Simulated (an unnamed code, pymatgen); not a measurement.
# Simulating diffraction from TiSi₂P₃Rh

Aim: the powder lines of TiSi2P3Rh, from the structure by a short script. The structure is made up (other elements in a known structure type) and was relaxed with DFT (PBE) in that symmetry; it need not be stable.

Library: pymatgen 2026.9.24; kinematic powder X-ray diffraction, neutral independent atoms without anomalous dispersion, Lorentz-polarisation factor of an unpolarised beam without monochromator.

## Run 1: Fe Kα (mean) X-rays, λ = 1.93735 Å

File sample.cif:

```cif
data_sample
_cell_length_a 4.72684
_cell_length_b 5.07605
_cell_length_c 5.80179
_cell_angle_alpha 109.3033
_cell_angle_beta 110.1418
_cell_angle_gamma 98.3519
_space_group_name_H-M_alt 'P1'
_space_group_IT_number 1
loop_
_space_group_symop_operation_xyz
  'x,y,z'
loop_
_atom_site_label
_atom_site_type_symbol
_atom_site_fract_x
_atom_site_fract_y
_atom_site_fract_z
_atom_site_occupancy
  Rh1 Rh 0.04363 0.01146 0.51067 1
  Ti1 Ti 0.74826 0.17890 0.79333 1
  P1 P 0.12479 0.67187 0.11091 1
  P2 P 0.29458 0.87695 0.86762 1
  P3 P 0.77452 0.20610 0.22116 1
  Si1 Si 0.58690 0.60658 0.34752 1
  Si2 Si 0.41892 0.48202 0.64649 1
```

Contents of run.py:

```python
from pymatgen.analysis.diffraction.xrd import XRDCalculator
from pymatgen.core import Structure

s = Structure.from_file("sample.cif")
print(s.composition.formula, "|", len(s), "sites | density %.3f g/cm^3" % s.density)
calc = XRDCalculator(wavelength="FeKa", debye_waller_factors={"Rh": 0.44, "Ti": 0.46, "P": 0.5, "Si": 0.49})
pat = calc.get_pattern(s, two_theta_range=(1, 35))
print("2theta      d       I   hkl x multiplicity")
for tt, d, i, hkls in zip(pat.x, pat.d_hkls, pat.y, pat.hkls):
    if i >= 0.1:
        print("%7.3f %7.4f %7.2f  " % (tt, d, i) + " ".join("(" + " ".join(map(str, h["hkl"])) + ")x%d" % h["multiplicity"] for h in hkls))
```

```console
$ python run.py
```

```text
Ti1 Si2 P3 Rh1 | 7 sites | density 4.221 g/cm^3
2theta      d       I   hkl x multiplicity
 22.484  4.9688   90.46  (0 0 1)x2
 24.414  4.5813   99.60  (0 1 0)x2
 25.561  4.3789  100.00  (0 1 -1)x2
 26.389  4.2438   46.35  (1 0 0)x2
 26.546  4.2192   67.77  (1 0 -1)x2
 30.364  3.6988    5.79  (1 -1 0)x2
```

It took 1.6 s on 4 threads of Arm Neoverse V1, with other jobs on the host, peak memory 0.17 GiB.

6 lines are printed; the strongest is 0 1 -1 at 25.56° (d = 4.379 Å).

## Run 2: Fe Kα (mean) X-rays, λ = 1.93735 Å

Changes to sample.cif:

```diff
@@ -3,5 +3,5 @@
-_cell_length_b 5.07605
-_cell_length_c 5.80179
-_cell_angle_alpha 109.3033
-_cell_angle_beta 110.1418
-_cell_angle_gamma 98.3519
+_cell_length_b 5.12574
+_cell_length_c 5.81041
+_cell_angle_alpha 109.5386
+_cell_angle_beta 110.1107
+_cell_angle_gamma 98.2704
```

```console
$ python run.py
```

```text
Ti1 Si2 P3 Rh1 | 7 sites | density 4.180 g/cm^3
2theta      d       I   hkl x multiplicity
 22.484  4.9688   88.82  (0 0 1)x2
 24.210  4.6193   99.75  (0 1 0)x2
 25.365  4.4121  100.00  (0 1 -1)x2
 26.384  4.2445   45.53  (1 0 0)x2
 26.541  4.2199   66.56  (1 0 -1)x2
 30.245  3.7130    5.74  (1 -1 0)x2
```

Time and hardware: 1.6 s on 4 threads of Arm Neoverse V1 (shared host), peak memory 0.17 GiB.

6 lines are printed; the strongest is 0 1 -1 at 25.36° (d = 4.412 Å), with strain component yy, fractional coordinates held, strain = 0.01.

## Run 3: Fe Kα (mean) X-rays, λ = 1.93735 Å

Changes to sample.cif:

```diff
@@ -3,5 +3,5 @@
-_cell_length_b 5.12574
-_cell_length_c 5.81041
-_cell_angle_alpha 109.5386
-_cell_angle_beta 110.1107
-_cell_angle_gamma 98.2704
+_cell_length_b 5.22516
+_cell_length_c 5.82787
+_cell_angle_alpha 110.0056
+_cell_angle_beta 110.0478
+_cell_angle_gamma 98.1120
```

```console
$ python run.py
```

```text
Ti1 Si2 P3 Rh1 | 7 sites | density 4.098 g/cm^3
2theta      d       I   hkl x multiplicity
 22.484  4.9688   85.67  (0 0 1)x2
 23.815  4.6948  100.00  (0 1 0)x2
 24.987  4.4777   99.96  (0 1 -1)x2
 26.375  4.2459   43.95  (1 0 0)x2
 26.532  4.2213   64.26  (1 0 -1)x2
 30.017  3.7406    5.62  (1 -1 0)x2
 34.716  3.2468   27.67  (1 1 -1)x2
```

It took 1.6 s on 4 threads of Arm Neoverse V1, on a shared host, peak memory 0.17 GiB.

7 lines are printed; the strongest is 010 at 23.82° (d = 4.695 Å), with strain component yy, fractional coordinates held, strain = 0.03.

## Run 4: Fe Kα (mean) X-rays, λ = 1.93735 Å

Changes to sample.cif:

```diff
@@ -2,6 +2,6 @@
-_cell_length_a 4.72684
-_cell_length_b 5.22516
-_cell_length_c 5.82787
-_cell_angle_alpha 110.0056
-_cell_angle_beta 110.0478
-_cell_angle_gamma 98.1120
+_cell_length_a 4.67957
+_cell_length_b 5.02529
+_cell_length_c 5.74377
+_cell_angle_alpha 109.3033
+_cell_angle_beta 110.1418
+_cell_angle_gamma 98.3519
```

```console
$ python run.py
```

```text
Ti1 Si2 P3 Rh1 | 7 sites | density 4.351 g/cm^3
2theta      d       I   hkl x multiplicity
 22.714  4.9191   90.54  (0 0 1)x2
 24.664  4.5355   99.64  (0 1 0)x2
 25.823  4.3351  100.00  (0 1 -1)x2
 26.660  4.2014   46.36  (1 0 0)x2
 26.819  4.1770   67.70  (1 0 -1)x2
 30.678  3.6619    5.81  (1 -1 0)x2
```

It took 1.6 s on 4 threads of Arm Neoverse V1, with other jobs on the host, peak memory 0.17 GiB.

6 lines are printed; the strongest is 0 1 -1 at 25.82° (d = 4.335 Å), with all axes scaled by 0.99.

## Run 5: Fe Kα (mean) X-rays, λ = 1.93735 Å

Changes to sample.cif:

```diff
@@ -2,3 +2,3 @@
-_cell_length_a 4.67957
-_cell_length_b 5.02529
-_cell_length_c 5.74377
+_cell_length_a 4.75048
+_cell_length_b 5.10143
+_cell_length_c 5.83080
```

```console
$ python run.py
```

```text
Ti1 Si2 P3 Rh1 | 7 sites | density 4.159 g/cm^3
2theta      d       I   hkl x multiplicity
 22.371  4.9936   90.43  (0 0 1)x2
 24.290  4.6042   99.58  (0 1 0)x2
 25.431  4.4008  100.00  (0 1 -1)x2
 26.255  4.2650   46.35  (1 0 0)x2
 26.411  4.2403   67.80  (1 0 -1)x2
 30.209  3.7173    5.79  (1 -1 0)x2
```

Run time: 1.5 s on 4 threads of Arm Neoverse V1, on a shared host, peak memory 0.17 GiB.

6 lines are printed; the strongest is 0 1 -1 at 25.43° (d = 4.401 Å), with all axes scaled by 1.005.

**Reading.** The cell of run 1 is triclinic, P1. In the true structure no condition holds for general hkl: the lattice is primitive. The space group sets no further condition on zones or rows. Absences alone leave P1 and P-1; intensities must choose among them.

[Logs are printed without paths, hosts, clocks, repeated set-up lines and the standing remarks that a program may print on its own settings, such as how far it seeks lower states.]

[A formula made up here can match a known compound.]
